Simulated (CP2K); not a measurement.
# Near-edge X-ray absorption of N-methylpyrrole by TDDFT, part 2 of 2

Where do the core excitations of N-methylpyrrole lie (C K edge), and which settings decide that?

CP2K 2026.2; core excitations of N-methylpyrrole by linear-response TDDFT with core-valence separation.

So far. Step 2 (Geometry): The optimisation converged. Bond lengths (Å): C1–N2 1.453, N2–C3 1.380, N2–C6 1.379, C3–C4 1.385, C4–C5 1.424, C5–C6 1.386, C–H 1.084 to 1.100.

## 4. GW2X correction, C K edge

Level of this step: core excitations by linear-response TDDFT with core-valence separation, all-electron GAPW, PBEh(45%), GW2X correction of the core level (CP2K).

Changed: GW2X switched on. The orbitals of the earlier run with this functional and basis are copied in, so most of the SCF is skipped.

Input file run.inp:

```
&GLOBAL
  PROJECT mol
  RUN_TYPE ENERGY
  PRINT_LEVEL LOW
  PREFERRED_DIAG_LIBRARY SCALAPACK
&END GLOBAL
&FORCE_EVAL
  &DFT
    BASIS_SET_FILE_NAME EMSL_BASIS_SETS
    POTENTIAL_FILE_NAME POTENTIAL
    AUTO_BASIS RI_XAS MEDIUM
    CHARGE 0
    &MGRID
      CUTOFF 300
      REL_CUTOFF 50
      NGRIDS 5
    &END MGRID
    &QS
      METHOD GAPW
    &END QS
    &POISSON
      PERIODIC NONE
      PSOLVER WAVELET
    &END POISSON
    &SCF
      SCF_GUESS RESTART
      EPS_SCF 1.0E-07
      MAX_SCF 60
    &END SCF
    &XC
      &XC_FUNCTIONAL
        &HYB_GGA_XC_PBEH
          _BETA 0.45
        &END HYB_GGA_XC_PBEH
      &END XC_FUNCTIONAL
      &HF
        FRACTION 0.45
        &MEMORY
          MAX_MEMORY 6000
        &END MEMORY
      &END HF
    &END XC
    &XAS_TDP
      &DONOR_STATES
        DEFINE_EXCITED BY_INDEX
        ATOM_LIST 1 3 4
        STATE_TYPES 1s 1s 1s
        N_SEARCH 6
        LOCALIZE
      &END DONOR_STATES
      TAMM_DANCOFF T
      N_EXCITED 30
      GRID C 150 200
      &KERNEL
        RI_REGION 3
        &XC_FUNCTIONAL
          &HYB_GGA_XC_PBEH
            _BETA 0.45
          &END HYB_GGA_XC_PBEH
        &END XC_FUNCTIONAL
        &EXACT_EXCHANGE
          FRACTION 0.45
        &END EXACT_EXCHANGE
      &END KERNEL
      &GW2X
      &END GW2X
    &END XAS_TDP
    &LOCALIZE
    &END LOCALIZE
  &END DFT
  &SUBSYS
    &CELL
      ABC 13 13 13
      PERIODIC NONE
    &END CELL
    &TOPOLOGY
      &CENTER_COORDINATES
      &END CENTER_COORDINATES
    &END TOPOLOGY
    &COORD
      C     1.866098    0.021412    0.238184
      N     0.418256    0.011461    0.112812
      C    -0.364277   -1.122579    0.042741
      C    -1.671278   -0.731971   -0.197173
      C    -1.678036    0.688897   -0.285647
      C    -0.375283    1.119622   -0.093499
      H     2.188473    0.948776    0.726556
      H     2.356636   -0.051882   -0.744052
      H     2.187866   -0.825752    0.856426
      H     0.075306   -2.105221    0.175828
      H    -2.523765   -1.396480   -0.288644
      H    -2.536401    1.329269   -0.457398
      H     0.056406    2.114448   -0.086134
    &END COORD
    &KIND C
      BASIS_SET aug-cc-pVDZ
      POTENTIAL ALL
    &END KIND
    &KIND N
      BASIS_SET aug-cc-pVDZ
      POTENTIAL ALL
    &END KIND
    &KIND H
      BASIS_SET aug-cc-pVDZ
      POTENTIAL ALL
    &END KIND
  &END SUBSYS
&END FORCE_EVAL
```

The run is started by

```console
OMP_NUM_THREADS=2 cp2k.psmp -i run.inp -o run.out
```

Numbers of over 12 decimals in the logs are rounded to 6 here.

The program printed:

```text
 [... SCF ...]
 Total energy:                                              -249.237667
 [...]
  # Start of calculations for donor state of type 1s for atom   3 of kind C
    The following localized MO(s) have been associated with the donor state(s)
    based on the overlap with the components of a minimal STO basis:
                                             Spin   MO index     overlap(sum)
                                                1          4          0.98898
    The next best overlap for spin 1 is 0.00000 for MO with index    1
    Mulliken population analysis retricted to the associated MO(s) yields:
                                                  Spin  MO index     charge
                                                     1         4      0.989
    - GW2X correction for donor MO with spin  1 and MO index    4:
                             iteration                convergence (eV)
                                     1                       11.312758
                                     2                        2.239993
                                     3                        0.033310
                                     4                        0.000006
      Final GW2X shift for this donor MO (eV):   5.511604
    Calculations done:
    First singlet XAS excitation energy (eV):                288.120371
    Ionization potentials for XPS (GW2X):                    291.794423
  # Start of calculations for donor state of type 1s for atom   4 of kind C
    The following localized MO(s) have been associated with the donor state(s)
    based on the overlap with the components of a minimal STO basis:
                                             Spin   MO index     overlap(sum)
                                                1          5          0.98025
    The next best overlap for spin 1 is 0.00000 for MO with index    1
    Mulliken population analysis retricted to the associated MO(s) yields:
                                                  Spin  MO index     charge
                                                     1         5      0.979
    - GW2X correction for donor MO with spin  1 and MO index    5:
                             iteration                convergence (eV)
[...]
Final GW2X shift for this donor MO (eV):   5.786770
    Calculations done:
    First singlet XAS excitation energy (eV):                287.988362
    Ionization potentials for XPS (GW2X):                    291.133546
  # Computing the RI 3-center Exchange integrals for batch    2(/   2) of 1 atoms of kind: C
  # Start of calculations for donor state of type 1s for atom   1 of kind C
    The following localized MO(s) have been associated with the donor state(s)
    based on the overlap with the components of a minimal STO basis:
                                             Spin   MO index     overlap(sum)
                                                1          2          0.99554
    The next best overlap for spin 1 is 0.00000 for MO with index    1
    Mulliken population analysis retricted to the associated MO(s) yields:
                                                  Spin  MO index     charge
                                                     1         2      0.996
    - GW2X correction for donor MO with spin  1 and MO index    2:
                             iteration                convergence (eV)
[...]
2                        1.356266
                                     3                        0.009247
      Final GW2X shift for this donor MO (eV):   6.384228
    Calculations done:
    First singlet XAS excitation energy (eV):                291.150655
    Ionization potentials for XPS (GW2X):                    293.452471
  !===========================================================================!
  !     End of TDDFPT driven X-rays absorption spectroscopy calculations      !
  !===========================================================================!
 ENERGY| Total FORCE_EVAL ( QS ) energy [hartree]           -247.855300
```

Elapsed: 39 s, on 2 threads of Intel Xeon Platinum 8559C (Emerald Rapids), shared host; peak memory 2.2 GiB; 67 s of CPU time.

The closing ENERGY line (-247.855 Ha) differs from the SCF total energy (-249.238 Ha); it is printed after the GW2X step and isn't used here.

Against PBEh(45%) in aug-cc-pVDZ, the leading lines move by +6.38 eV (C1, to 291.15), +5.51 eV (C3, to 288.12) and +5.79 eV (C4, to 287.99).

| atom | GW2X shift (eV) | core ionisation energy (eV) | leading line (eV) | term value (eV) |
| --- | --- | --- | --- | --- |
| C1 | 6.38 | 293.45 | 291.15 | 2.30 |
| C3 | 5.51 | 291.79 | 288.12 | 3.67 |
| C4 | 5.79 | 291.13 | 287.99 | 3.14 |

## 5. Another basis, C K edge

Changed: basis from aug-cc-pVDZ to pc-2.

Input file run.inp:

```
&GLOBAL
  PROJECT mol
  RUN_TYPE ENERGY
  PRINT_LEVEL LOW
  PREFERRED_DIAG_LIBRARY SCALAPACK
&END GLOBAL
&FORCE_EVAL
  &DFT
    BASIS_SET_FILE_NAME EMSL_BASIS_SETS
    POTENTIAL_FILE_NAME POTENTIAL
    AUTO_BASIS RI_XAS MEDIUM
    CHARGE 0
    &MGRID
      CUTOFF 300
      REL_CUTOFF 50
      NGRIDS 5
    &END MGRID
    &QS
      METHOD GAPW
    &END QS
    &POISSON
      PERIODIC NONE
      PSOLVER WAVELET
    &END POISSON
    &SCF
      SCF_GUESS ATOMIC
      EPS_SCF 1.0E-07
      MAX_SCF 60
    &END SCF
    &XC
      &XC_FUNCTIONAL
        &HYB_GGA_XC_PBEH
          _BETA 0.45
        &END HYB_GGA_XC_PBEH
      &END XC_FUNCTIONAL
      &HF
        FRACTION 0.45
        &MEMORY
          MAX_MEMORY 6000
        &END MEMORY
      &END HF
    &END XC
    &XAS_TDP
      &DONOR_STATES
        DEFINE_EXCITED BY_INDEX
        ATOM_LIST 1 3 4
        STATE_TYPES 1s 1s 1s
        N_SEARCH 6
        LOCALIZE
      &END DONOR_STATES
      TAMM_DANCOFF T
      N_EXCITED 30
      GRID C 150 200
      &KERNEL
        RI_REGION 3
        &XC_FUNCTIONAL
          &HYB_GGA_XC_PBEH
            _BETA 0.45
          &END HYB_GGA_XC_PBEH
        &END XC_FUNCTIONAL
        &EXACT_EXCHANGE
          FRACTION 0.45
        &END EXACT_EXCHANGE
      &END KERNEL
    &END XAS_TDP
    &LOCALIZE
    &END LOCALIZE
  &END DFT
  &SUBSYS
    &CELL
      ABC 13 13 13
      PERIODIC NONE
    &END CELL
    &TOPOLOGY
      &CENTER_COORDINATES
      &END CENTER_COORDINATES
    &END TOPOLOGY
    &COORD
      C     1.866098    0.021412    0.238184
      N     0.418256    0.011461    0.112812
      C    -0.364277   -1.122579    0.042741
      C    -1.671278   -0.731971   -0.197173
      C    -1.678036    0.688897   -0.285647
      C    -0.375283    1.119622   -0.093499
      H     2.188473    0.948776    0.726556
      H     2.356636   -0.051882   -0.744052
      H     2.187866   -0.825752    0.856426
      H     0.075306   -2.105221    0.175828
      H    -2.523765   -1.396480   -0.288644
      H    -2.536401    1.329269   -0.457398
      H     0.056406    2.114448   -0.086134
    &END COORD
    &KIND C
      BASIS_SET pc-2
      POTENTIAL ALL
    &END KIND
    &KIND N
      BASIS_SET pc-2
      POTENTIAL ALL
    &END KIND
    &KIND H
      BASIS_SET pc-2
      POTENTIAL ALL
    &END KIND
  &END SUBSYS
&END FORCE_EVAL
```

The program printed:

```text
 [... SCF ...]
 Total energy:                                              -249.297012
 [...]
  # Start of calculations for donor state of type 1s for atom   3 of kind C
    The following localized MO(s) have been associated with the donor state(s)
    based on the overlap with the components of a minimal STO basis:
                                             Spin   MO index     overlap(sum)
                                                1          4          0.99840
[...]
Mulliken population analysis retricted to the associated MO(s) yields:
                                                  Spin  MO index     charge
                                                     1         2      0.998
    Calculations done:
    First singlet XAS excitation energy (eV):                284.800611
  !===========================================================================!
  !     End of TDDFPT driven X-rays absorption spectroscopy calculations      !
  !===========================================================================!
 ENERGY| Total FORCE_EVAL ( QS ) energy [hartree]           -249.297012
```

The job ended after 2.3 min (2 threads; peak memory 3.7 GiB; 4.2 min of CPU time).

Against PBEh(45%) in aug-cc-pVDZ, the leading lines move by +0.03 eV (C1, to 284.80), -0.28 eV (C3, to 282.33) and -0.29 eV (C4, to 281.91); the strength of C1's goes from 0.0093 to 0.0162. The next line of C1 over the strength cut lies 0.27 eV higher, against 0.42.

| atom | energy (eV) | states | strength, one atom |
| --- | --- | --- | --- |
| C1 (bonded to N and 3 H) | 284.80 | 1 | 0.0162 |
|  | 285.07 | 1 | 0.0187 |
|  | 285.46 | 1 | 0.0351 |
|  | 285.84 | 1 | 0.0158 |
| C3 (bonded to C, N and H), 2 alike | 282.33 | 1 | 0.0520 |
|  | 284.60 | 1 | 0.0176 |
|  | 285.74 | 1 | 0.0035 |
|  | 286.17 | 1 | 0.0036 |
| C4 (bonded to 2 C and H), 2 alike | 281.91 | 1 | 0.0510 |
|  | 283.88 | 1 | 0.0045 |
|  | 283.97 | 1 | 0.0149 |
|  | 284.80 | 1 | 0.0017 |

## 6. Full TDDFT, C K edge

Changed: the Tamm–Dancoff approximation dropped. The orbitals of the earlier run with this functional and basis are copied in, so most of the SCF is skipped.

Input file run.inp:

```
&GLOBAL
  PROJECT mol
  RUN_TYPE ENERGY
  PRINT_LEVEL LOW
  PREFERRED_DIAG_LIBRARY SCALAPACK
&END GLOBAL
&FORCE_EVAL
  &DFT
    BASIS_SET_FILE_NAME EMSL_BASIS_SETS
    POTENTIAL_FILE_NAME POTENTIAL
    AUTO_BASIS RI_XAS MEDIUM
    CHARGE 0
    &MGRID
      CUTOFF 300
      REL_CUTOFF 50
      NGRIDS 5
    &END MGRID
    &QS
      METHOD GAPW
    &END QS
    &POISSON
      PERIODIC NONE
      PSOLVER WAVELET
    &END POISSON
    &SCF
      SCF_GUESS RESTART
      EPS_SCF 1.0E-07
      MAX_SCF 60
    &END SCF
    &XC
      &XC_FUNCTIONAL
        &HYB_GGA_XC_PBEH
          _BETA 0.45
        &END HYB_GGA_XC_PBEH
      &END XC_FUNCTIONAL
      &HF
        FRACTION 0.45
        &MEMORY
          MAX_MEMORY 6000
        &END MEMORY
      &END HF
    &END XC
    &XAS_TDP
      &DONOR_STATES
        DEFINE_EXCITED BY_INDEX
        ATOM_LIST 1 3 4
        STATE_TYPES 1s 1s 1s
        N_SEARCH 6
        LOCALIZE
      &END DONOR_STATES
      TAMM_DANCOFF F
      N_EXCITED 30
      GRID C 150 200
      &KERNEL
        RI_REGION 3
        &XC_FUNCTIONAL
          &HYB_GGA_XC_PBEH
            _BETA 0.45
          &END HYB_GGA_XC_PBEH
        &END XC_FUNCTIONAL
        &EXACT_EXCHANGE
          FRACTION 0.45
        &END EXACT_EXCHANGE
      &END KERNEL
    &END XAS_TDP
    &LOCALIZE
    &END LOCALIZE
  &END DFT
  &SUBSYS
    &CELL
      ABC 13 13 13
      PERIODIC NONE
    &END CELL
    &TOPOLOGY
      &CENTER_COORDINATES
      &END CENTER_COORDINATES
    &END TOPOLOGY
    &COORD
      C     1.866098    0.021412    0.238184
      N     0.418256    0.011461    0.112812
      C    -0.364277   -1.122579    0.042741
      C    -1.671278   -0.731971   -0.197173
      C    -1.678036    0.688897   -0.285647
      C    -0.375283    1.119622   -0.093499
      H     2.188473    0.948776    0.726556
      H     2.356636   -0.051882   -0.744052
      H     2.187866   -0.825752    0.856426
      H     0.075306   -2.105221    0.175828
      H    -2.523765   -1.396480   -0.288644
      H    -2.536401    1.329269   -0.457398
      H     0.056406    2.114448   -0.086134
    &END COORD
    &KIND C
      BASIS_SET aug-cc-pVDZ
      POTENTIAL ALL
    &END KIND
    &KIND N
      BASIS_SET aug-cc-pVDZ
      POTENTIAL ALL
    &END KIND
    &KIND H
      BASIS_SET aug-cc-pVDZ
      POTENTIAL ALL
    &END KIND
  &END SUBSYS
&END FORCE_EVAL
```

The program printed:

```text
 [... SCF ...]
 Total energy:                                              -249.237667
 [...]
  # Start of calculations for donor state of type 1s for atom   3 of kind C
    The following localized MO(s) have been associated with the donor state(s)
    based on the overlap with the components of a minimal STO basis:
                                             Spin   MO index     overlap(sum)
                                                1          4          0.98898
[...]
Mulliken population analysis retricted to the associated MO(s) yields:
                                                  Spin  MO index     charge
                                                     1         2      0.996
    Calculations done:
    First singlet XAS excitation energy (eV):                284.765272
  !===========================================================================!
  !     End of TDDFPT driven X-rays absorption spectroscopy calculations      !
  !===========================================================================!
 ENERGY| Total FORCE_EVAL ( QS ) energy [hartree]           -249.237667
```

Elapsed: 37 s, on 2 threads; peak memory 2.1 GiB; 64 s of CPU time.

Against PBEh(45%) in aug-cc-pVDZ, the leading lines move by -0.01 eV (C1, to 284.76), 0.00 eV (C3, to 282.61) and 0.00 eV (C4, to 282.20).

## 7. The C K edge level by level

| level | exact exchange (%) | C1 (eV) | C3 (eV) | C4 (eV) |
| --- | --- | --- | --- | --- |
| PBEh(45%) | 45 | 284.77 | 282.61 | 282.20 |
| PBEh(45%) + GW2X | 45 | 291.15 | 288.12 | 287.99 |

Leading lines.

## 8. Outcome

```
C 1s ionisation energy, PBEh(45%) + GW2X  : C1 293.45, C3 291.79 and C4 291.13 eV
C K edge, leading lines, PBEh(45%) + GW2X : C1 291.15 eV, C3 288.12 eV and C4 287.99 eV
```

**Reading.** At PBEh(45%) + GW2X the leading lines run from C4 (bonded to 2 C and H) to C1 (bonded to N and 3 H) over 3.16 eV. Lines are vertical, at one geometry, with no vibrational structure. GW2X ionisation energies and lines can be off by 1 to 2 eV either way, and a good line position may hide errors that cancel. These values hold no scalar relativity, about 0.1 eV for C 1s. Rydberg lines, and the discretised continuum above threshold, depend on the basis and the box.

[Banner, clock and machine lines of the logs are left out without a mark of their own.]

[Logs are printed without paths, hosts, clocks, repeated set-up lines and the standing remarks that a program may print on its own settings, such as how far it seeks lower states.]

[Hosts, paths, dates, database ids (printed as entryN), source tags and the programs' standing remarks are cut or masked in the printed files.]
